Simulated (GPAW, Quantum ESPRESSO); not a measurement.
# Near-edge structure at the N K edge of InCo3N (Pm-3m)

Aim: the N K edge of InCo3N (Pm-3m) by two routes, a Lanczos recursion (XSpectra) and a sum over empty bands (GPAW), to see which features are robust.

Main program and level: Quantum ESPRESSO 7.5; core-hole supercells, plane-wave PAW LDA (first program; GPAW 26.7.0 follows as the second).

This is a report of a sequence of runs, with most program output left out.

## (1) Starting point

The structure is cubic, space group Pm-3m (No. 221). Conventional cell: a = 3.827 Å, b = 3.827 Å, c = 3.827 Å, α = 90.00°, β = 90.00°, γ = 90.00°. Nearest to In lie 12 Co at 2.71 Å. Nearest to Co lie 2 N at 1.91 Å. Nearest to N lie 6 Co at 1.91 Å. Farther neighbours and most contacts between anions are not listed.

## (2) The field without a hole (Quantum ESPRESSO)

The ground state comes first: it tells whether the system has a gap, which decides how the excited electron is treated.

The input, scf.in:

```
&control
   calculation='scf', prefix='x', pseudo_dir='../pp', outdir='tmp', tprnfor=.true.
/
&system
   ibrav=0, nat=5, ntyp=3, nbnd=32
   ecutwfc=46, ecutrho=370
   occupations='smearing', smearing='mv', degauss=0.015
   nspin=2
   starting_magnetization(2)=0.33
/
&electrons
   conv_thr=5.0e-08, electron_maxstep=120
   mixing_beta=0.3, mixing_mode='local-TF'
/
ATOMIC_SPECIES
In 1.0 In.lda-dn-kjpaw.UPF
Co 1.0 Co.lda-n-kjpaw.UPF
N3 1.0 N.lda-n-kjpaw.UPF
CELL_PARAMETERS angstrom
  3.82710140 0.00000000 0.00000000
  0.00000000 3.82710140 0.00000000
  0.00000000 0.00000000 3.82710140
ATOMIC_POSITIONS crystal
In   0.00000000 0.00000000 0.00000000
Co   0.00000000 0.50000000 0.50000000
Co   0.50000000 0.00000000 0.50000000
Co   0.50000000 0.50000000 0.00000000
N3   0.50000000 0.50000000 0.50000000
K_POINTS automatic
7 7 7 0 0 0
```

The input, In.lda-dn-kjpaw.ld1.in:

```
&input
   title='In', zed=49., rel=1, iswitch=3, dft='PZ',
   config='[Kr] 5s2 5p1 4d10'
/
&inputp
   file_pseudopw='In.lda-dn-kjpaw.UPF', author='',
   lpaw=.true.,
   pseudotype=3,
   lloc=-1,
   rcloc=1.9,
   which_augfun='PSQ',
   rmatch_augfun_nc=.true.,
   nlcc=.true.,
   new_core_ps=.true.,
   rcore=1.2,
   tm=.true.,
   lgipaw_reconstruction=.true., use_paw_as_gipaw=.true.
/
6
5S  1  0  2.00  0.00  1.80  2.00  0.0
5S  1  0  0.00  3.00  1.80  2.00  0.0
5P  2  1  1.00  0.00  1.90  2.50  0.0
5P  2  1  0.00  6.00  1.90  2.50  0.0
4D  3  2 10.00  0.00  1.40  1.70  0.0
4D  3  2  0.00  5.00  1.40  1.70  0.0
```

The input, Co.lda-n-kjpaw.ld1.in:

```
&input
   title='Co', zed=27., rel=1, iswitch=3, dft='PZ',
   config='[Ar] 4s2 4p0 3d7'
/
&inputp
   file_pseudopw='Co.lda-n-kjpaw.UPF', author='',
   lpaw=.true.,
   pseudotype=3,
   lloc=-1,
   rcloc=1.9,
   which_augfun='PSQ',
   rmatch_augfun_nc=.true.,
   nlcc=.true.,
   new_core_ps=.true.,
   rcore=1.2,
   tm=.true.,
   lgipaw_reconstruction=.true., use_paw_as_gipaw=.true.
/
6
4S  1 0 2.00  0.00  1.30  2.20  0.0
4S  1 0 0.00  6.30  1.30  2.20  0.0
4P  2 1 0.00  0.00  1.30  2.20  0.0
4P  2 1 0.00  6.50  1.30  2.20  0.0
3D  3 2 7.00  0.00  1.30  1.80  0.0
3D  3 2 0.00 -0.20  1.30  1.80  0.0
```

The input, N.lda-n-kjpaw.ld1.in:

```
&input
   title='N', zed=7., rel=1, iswitch=3, dft='PZ',
   config='[He] 2s2 2p3'
/
&inputp
   file_pseudopw='N.lda-n-kjpaw.UPF', author='',
   lpaw=.true.,
   pseudotype=3,
   lloc=-1,
   rcloc=1.2,
   which_augfun='PSQ',
   rmatch_augfun_nc=.true.,
   nlcc=.true.,
   new_core_ps=.true.,
   rcore=0.7,
   tm=.true.,
   lgipaw_reconstruction=.true., use_paw_as_gipaw=.true.
/
4
2S  1  0  2.00  0.00  1.00  1.30  0.0
2S  1  0  0.00  2.00  1.00  1.30  0.0
2P  2  1  3.00  0.00  0.90  1.35  0.0
2P  2  1  0.00  0.05  0.90  1.35  0.0
```

Run with:

```console
$ OMP_NUM_THREADS=1 mpirun --oversubscribe --bind-to none -np 4 pw.x -nk 4 -in scf.in > scf.out
```

The job ended after 15 s (4 MPI ranks of Arm Neoverse V2, shared host; peak memory 0.12 GiB).

Absorbing atoms carry a label of their own (element plus a letter or digit), as the spectrum program needs them as separate species.

The mesh shows no gap, so the system is treated as a metal and the core electron is put at the Fermi level (neutral cell).

Site moments (μB): -0.03, 0.75, 0.75, 0.75, 0.07.

## (3) Spectrum without a core hole, N atom 5 (Quantum ESPRESSO)

This cheap baseline ignores the attraction of the hole: it shows the absorber's empty states as they are in the ground state.

The absorber has 6 Co at 1.91 Å (octahedral, site symmetry m-3m).

The input, xspectra.in:

```
&input_xspectra
   calculation='xanes_dipole', edge='K'
   prefix='x', outdir='tmp', xiabs=3, xe0=14.4857
   xonly_plot=.false., x_save_file='xanes.sav'
   xniter=3000, xcheck_conv=20, xerror=0.005
   xcoordcrys=.false., xepsilon(1)=1, xepsilon(2)=0, xepsilon(3)=0
/
&plot
   xnepoint=413, xemin=-10, xemax=45, terminator=.true., cut_occ_states=.true.
   xgamma=0.4
/
&pseudos
   filecore='../N.wfc'
/
&cut_occ
   cut_desmooth=0.1, cut_stepl=0.05, cut_stepu=0.05, cut_ierror=1e-5
/
8 8 8 0 0 0
```

Run with:

```console
$ OMP_NUM_THREADS=1 mpirun --oversubscribe --bind-to none -np 4 xspectra.x -nk 4 -in xspectra.in > xspectra.out
```

Wall time 54 s (4 MPI ranks); peak memory 0.13 GiB; 3.6 min of CPU time.

The N K spectrum, N atom 5, no core hole (energy from the energy zero of the input (xe0, at the border of filled and empty states); intensity scaled to a mean of 1 over the first 20 eV; the points at xe0, where the cut of filled states can leave a spike, are interpolated):

| E (eV) | intensity |
| --- | --- |
| -2.00 | 0.09 |
| -1.25 | 0.14 |
| -0.50 | 0.34 |
| 0.25 | 1.09 |
| 1.00 | 1.38 |
| 1.75 | 1.56 |
| 2.50 | 1.96 |
| 3.25 | 1.80 |
| 4.00 | 1.07 |
| 4.75 | 0.80 |
| 5.50 | 0.85 |
| 6.25 | 0.82 |
| 7.00 | 1.15 |
| 7.75 | 1.66 |
| 8.50 | 0.86 |
| 9.25 | 0.58 |
| 10.00 | 0.52 |
| 10.75 | 0.54 |
| 11.50 | 0.64 |
| 12.25 | 0.63 |
| 13.00 | 0.74 |
| 13.75 | 0.99 |
| 14.50 | 1.34 |
| 15.25 | 1.39 |
| 16.00 | 1.26 |
| 16.75 | 0.85 |
| 17.50 | 0.58 |
| 18.25 | 0.60 |
| 19.00 | 0.59 |
| 19.75 | 0.65 |
| 20.50 | 0.61 |
| 21.25 | 0.51 |
| 22.00 | 0.52 |
| 22.75 | 0.69 |
| 23.50 | 0.63 |
| 24.25 | 0.46 |
| 25.00 | 0.35 |
| 25.75 | 0.45 |
| 26.50 | 0.50 |
| 27.25 | 0.63 |
| 28.00 | 0.76 |
| 28.75 | 0.81 |
| 29.50 | 0.79 |
| 30.25 | 0.67 |
| 31.00 | 0.48 |
| 31.75 | 0.53 |

Main maxima below 24 eV (height): 2.8 eV (2.12), 5.5 eV (0.85), 7.8 eV (1.66), 14.8 eV (1.57), 19.9 eV (0.66) and 22.6 eV (0.71). A K edge sees empty p states; the first features are N p mixed into the empty d states of the Co neighbours, and the broad ones above probably into the cations' higher empty bands.

## (4) Another broadening

The final state's lifetime shortens with energy, so measured features broaden above the edge; the saved Lanczos coefficients are redrawn with a width that grows.

The input, xspectra_plot.in:

```
&input_xspectra
   calculation='xanes_dipole', edge='K'
   prefix='x', outdir='tmp', xiabs=3, xe0=14.4857
   xonly_plot=.true., x_save_file='xanes.sav'
   xniter=3000, xcheck_conv=20, xerror=0.005
   xcoordcrys=.false., xepsilon(1)=1, xepsilon(2)=0, xepsilon(3)=0
/
&plot
   xnepoint=413, xemin=-10, xemax=45, terminator=.true., cut_occ_states=.true.
   gamma_mode='variable', gamma_energy(1)=4, gamma_energy(2)=25, gamma_value(1)=0.3, gamma_value(2)=2.5
/
&pseudos
   filecore='../N.wfc'
/
&cut_occ
   cut_desmooth=0.1, cut_stepl=0.05, cut_stepu=0.05, cut_ierror=1e-5
/
8 8 8 0 0 0
```

Run with:

```console
$ OMP_NUM_THREADS=1 xspectra.x -in xspectra_plot.in > xspectra_plot.out
```

Wall time 8.1 s (1 MPI rank); peak memory 0.1 GiB.

With a Lorentzian half width 0.3 eV up to 4 eV, rising linearly to 2.5 eV at 25 eV, the maxima are 2.8 eV (2.31), 7.6 eV (1.36) and 15.0 eV (1.07).

## (5) Supercell without a hole, the energy reference (Quantum ESPRESSO)

The photon energy needs a difference of total energies, so the cell and mesh of the coming hole run are first run without a hole.

The input, scf.in:

```
&control
   calculation='scf', prefix='x', pseudo_dir='../pp', outdir='tmp', tprnfor=.true.
/
&system
   ibrav=0, nat=10, ntyp=3, nbnd=64
   ecutwfc=46, ecutrho=370
   occupations='smearing', smearing='mv', degauss=0.015
   nspin=2
   starting_magnetization(2)=0.33
/
&electrons
   conv_thr=1.0e-07, electron_maxstep=120
   mixing_beta=0.3, mixing_mode='local-TF'
/
ATOMIC_SPECIES
In 1.0 In.lda-dn-kjpaw.UPF
Co 1.0 Co.lda-n-kjpaw.UPF
N 1.0 N.lda-n-kjpaw.UPF
CELL_PARAMETERS angstrom
  3.82710140 0.00000000 3.82710140
  0.00000000 3.82710140 3.82710140
  -3.82710140 0.00000000 3.82710140
ATOMIC_POSITIONS crystal
In   0.00000000 0.00000000 0.00000000
In   0.50000000 0.00000000 0.50000000
Co   0.00000000 0.50000000 0.00000000
Co   0.50000000 0.50000000 0.50000000
Co   0.50000000 0.00000000 0.00000000
Co   0.00000000 0.00000000 0.50000000
Co   0.00000000 0.50000000 0.50000000
Co   0.50000000 0.50000000 0.00000000
N    0.25000000 0.50000000 0.75000000
N    0.75000000 0.50000000 0.25000000
K_POINTS automatic
7 7 7 0 0 0
```

Run with:

```console
$ OMP_NUM_THREADS=1 mpirun --oversubscribe --bind-to none -np 4 pw.x -nk 4 -in scf.in > scf.out
```

It took 85 s on 4 MPI ranks; peak memory 0.25 GiB.

Reference energy: -549905.825 eV with the cores included.

## (6) The atom with a core hole (Quantum ESPRESSO)

The frozen core must hold the hole, so the absorber gets a data set of its own.

The input, N.lda-n-kjpaw-1sch.ld1.in:

```
&input
   title='N', zed=7., rel=1, iswitch=3, dft='PZ',
   config='1s1 2s2 2p4'
/
&inputp
   file_pseudopw='N.lda-n-kjpaw-1sch.UPF', author='',
   lpaw=.true.,
   pseudotype=3,
   lloc=-1,
   rcloc=1.2,
   which_augfun='PSQ',
   rmatch_augfun_nc=.true.,
   nlcc=.true.,
   new_core_ps=.true.,
   rcore=0.7,
   tm=.true.,
   zval=6,
   lgipaw_reconstruction=.true., use_paw_as_gipaw=.true.
/
4
2S  1  0  2.00  0.00  1.00  1.30  0.0
2S  1  0  0.00  2.00  1.00  1.30  0.0
2P  2  1  4.00  0.00  0.90  1.35  0.0
2P  2  1  0.00  0.05  0.90  1.35  0.0
```

Run with:

```console
$ ld1.x < N.lda-n-kjpaw-1sch.ld1.in > N.lda-n-kjpaw-1sch.ld1.out
```

The job ended after 0.62 s (1 MPI rank; peak memory 0.12 GiB).

Removing the core electron and adding it to the valence shell costs the free atom 399.6 eV.

## (7) Supercell with XCH, N atom 5 (Quantum ESPRESSO)

The holes are 5.4 Å apart. The excited electron is kept in the cell, where it fills the lowest empty states and screens the hole.

Changes to scf.in since step 5:

```diff
@@ -4,3 +4,3 @@
 &system
-   ibrav=0, nat=10, ntyp=3, nbnd=64
+   ibrav=0, nat=10, ntyp=4, nbnd=65
    ecutwfc=46, ecutrho=370
@@ -17,2 +17,3 @@
 Co 1.0 Co.lda-n-kjpaw.UPF
+N0 1.0 N.lda-n-kjpaw-1sch.UPF
 N 1.0 N.lda-n-kjpaw.UPF
@@ -31,3 +32,3 @@
 Co   0.50000000 0.50000000 0.00000000
-N    0.25000000 0.50000000 0.75000000
+N0   0.25000000 0.50000000 0.75000000
 N    0.75000000 0.50000000 0.25000000
```

Run with:

```console
$ OMP_NUM_THREADS=1 mpirun --oversubscribe --bind-to none -np 4 pw.x -nk 4 -in scf.in > scf.out
```

It took 80 s on 4 MPI ranks; peak memory 0.26 GiB; 5.3 min of CPU time.

Energy with the hole: -549503.793 eV, cores included.

## (8) Spectrum with XCH, N atom 5 (Quantum ESPRESSO)

The Lanczos recursion gives the spectrum without computing empty bands; each polarisation needs a run of its own on the full k mesh. xe0 is set between filled and empty states, and states below it are cut, here at the Fermi level, which holds the excited electron. The file of filecore holds the core orbital, taken from the hole-free data set.

Changes to xspectra.in since step 3:

```diff
@@ -2,3 +2,3 @@
    calculation='xanes_dipole', edge='K'
-   prefix='x', outdir='tmp', xiabs=3, xe0=14.4857
+   prefix='x', outdir='tmp', xiabs=3, xe0=14.6187
    xonly_plot=.false., x_save_file='xanes.sav'
```

Run with:

```console
$ OMP_NUM_THREADS=1 mpirun --oversubscribe --bind-to none -np 4 xspectra.x -nk 4 -in xspectra.in > xspectra.out
```

The job ended after 5.6 min (4 MPI ranks; peak memory 0.18 GiB).

The N K spectrum, N atom 5, excited-electron core hole (neutral cell) (energy from the energy zero of the input (xe0, at the border of filled and empty states); intensity scaled to a mean of 1 over the first 20 eV; the points at xe0, where the cut of filled states can leave a spike, are interpolated):

| E (eV) | intensity |
| --- | --- |
| -2.0 | 0.11 |
| -1.4 | 0.17 |
| -0.8 | 0.32 |
| -0.2 | 0.95 |
| 0.4 | 1.84 |
| 1.0 | 1.78 |
| 1.6 | 1.80 |
| 2.2 | 1.96 |
| 2.8 | 1.65 |
| 3.4 | 1.05 |
| 4.0 | 0.83 |
| 4.6 | 0.72 |
| 5.2 | 0.74 |
| 5.8 | 0.85 |
| 6.4 | 1.20 |
| 7.0 | 1.50 |
| 7.6 | 1.12 |
| 8.2 | 0.70 |
| 8.8 | 0.62 |
| 9.4 | 0.65 |
| 10.0 | 0.58 |
| 10.6 | 0.64 |
| 11.2 | 0.68 |
| 11.8 | 0.67 |
| 12.4 | 0.81 |
| 13.0 | 1.09 |
| 13.6 | 1.32 |
| 14.2 | 1.54 |
| 14.8 | 1.40 |
| 15.4 | 1.04 |
| 16.0 | 0.80 |
| 16.6 | 0.61 |
| 17.2 | 0.48 |
| 17.8 | 0.50 |
| 18.4 | 0.62 |
| 19.0 | 0.68 |
| 19.6 | 0.54 |
| 20.2 | 0.51 |
| 20.8 | 0.46 |
| 21.4 | 0.49 |
| 22.0 | 0.68 |
| 22.6 | 0.68 |
| 23.2 | 0.63 |
| 23.8 | 0.47 |
| 24.4 | 0.37 |
| 25.0 | 0.39 |
| 25.6 | 0.53 |
| 26.2 | 0.62 |
| 26.8 | 0.79 |
| 27.4 | 0.83 |
| 28.0 | 0.74 |
| 28.6 | 0.69 |
| 29.2 | 0.65 |
| 29.8 | 0.58 |
| 30.4 | 0.51 |
| 31.0 | 0.50 |
| 31.6 | 0.46 |

Main maxima below 24 eV (height): 0.4 eV (1.85), 2.1 eV (1.96), 7.0 eV (1.51), 14.3 eV (1.54), 19.0 eV (0.69) and 22.3 eV (0.73). 

The total-energy difference is 402.03 eV. One term is added: -7.76 eV, since the hole is spin-paired here and a spin-polarised one costs that much less in the free atom (computed apart). The photon energy is then 394.27 eV. The functional leaves an error in such absolute values: in the free atom LDA prices this hole 3.5 eV below PBE (computed apart), and PBE is itself good to a few eV.

## (9) Another broadening

Changes to xspectra_plot.in since step 4:

```diff
@@ -2,3 +2,3 @@
    calculation='xanes_dipole', edge='K'
-   prefix='x', outdir='tmp', xiabs=3, xe0=14.4857
+   prefix='x', outdir='tmp', xiabs=3, xe0=14.6187
    xonly_plot=.true., x_save_file='xanes.sav'
```

Run with:

```console
$ OMP_NUM_THREADS=1 xspectra.x -in xspectra_plot.in > xspectra_plot.out
```

Elapsed: 9.6 s, on 1 MPI rank; peak memory 0.11 GiB.

With a Lorentzian half width 0.3 eV up to 4 eV, rising linearly to 2.5 eV at 25 eV, the maxima are 0.3 eV (2.04), 2.3 eV (2.08), 7.0 eV (1.32) and 14.0 eV (1.10).

## (10) The field without a hole (GPAW)

The second program starts from its own ground state, on the same cell and functional.

The input, scf.py:

```python
import numpy as np
from ase import Atoms
from ase.parallel import parprint, paropen
from gpaw import GPAW, PW, FermiDirac, Mixer, MixerDif, setup_paths
from gpaw.test import gen
setup_paths.insert(0, '.')
gen('N', name='nch1s', xcname='LDA', corehole=(1, 0, 0), write_xml=True)
from gpaw.mpi import world
world.barrier()

atoms = Atoms('InCo3N',
    cell=[[3.8271014, 0, 0],
     [0, 3.8271014, 0],
     [0, 0, 3.8271014]],
    scaled_positions=[[0, 0, 0],
     [0, 0.5, 0.5],
     [0.5, 0, 0.5],
     [0.5, 0.5, 0],
     [0.5, 0.5, 0.5]],
    magmoms=[0.0, 3.0, 3.0, 3.0, 0.0],
    pbc=True)
atoms.calc = calc = GPAW(legacy_gpaw=True, mode=PW(500, force_complex_dtype=True), xc='LDA', setups={4: 'nch1s'},
    kpts={'size': (7, 7, 7), 'gamma': True}, occupations=FermiDirac(0.05),
    charge=0, mixer=MixerDif(0.05, 8, 50), maxiter=150,
    convergence={'density': 0.0001, 'eigenstates': 1e-6}, txt='scf.txt')
energy = atoms.get_potential_energy() + calc.get_reference_energy()
ef = calc.get_fermi_level()
out = dict(energy=energy, fermi=ef, forces=atoms.get_forces().tolist(), magmoms=atoms.get_magnetic_moments().tolist())
parprint(f'all-electron energy {energy:.4f} eV, Fermi level {ef:.4f} eV')
ev = np.array([[calc.get_eigenvalues(k, s) for k in range(len(calc.get_ibz_k_points()))] for s in range(calc.get_number_of_spins())])
out['homo'], out['lumo'], out['counts'] = ev[ev < ef].max(), ev[ev > ef].min(), sorted(set((ev < ef).sum((0, 2)).tolist()))
out['filled'] = (ev[:, 0] < ef).sum(1).tolist()
import json
with paropen('out.json', 'w') as f:
    json.dump(out, f)
```

Run with:

```console
$ OMP_NUM_THREADS=1 mpirun -n 4 gpaw python scf.py
```

The mesh shows no gap, so the system is treated as a metal and the core electron is put at the Fermi level (neutral cell).

Site moments (μB): -0.03, 0.82, 0.82, 0.82, 0.04.

[end of part 1 of 2]

[Logs are printed without paths, hosts, clocks, repeated set-up lines and the standing remarks that a program may print on its own settings, such as how far it seeks lower states.]

[Hosts, paths, dates, database ids (printed as entryN), source tags and the programs' standing remarks are cut or masked in the printed files.]

[Lists of maxima count a maximum above −3 eV only where it reaches 4 % of the highest in the window and stands out from its surroundings by 2 % of it (1.5 % where it reaches 55 %); shoulders and weaker maxima are passed over, and of the rest the first, up to two pre-edge ones and the few strongest are named.]
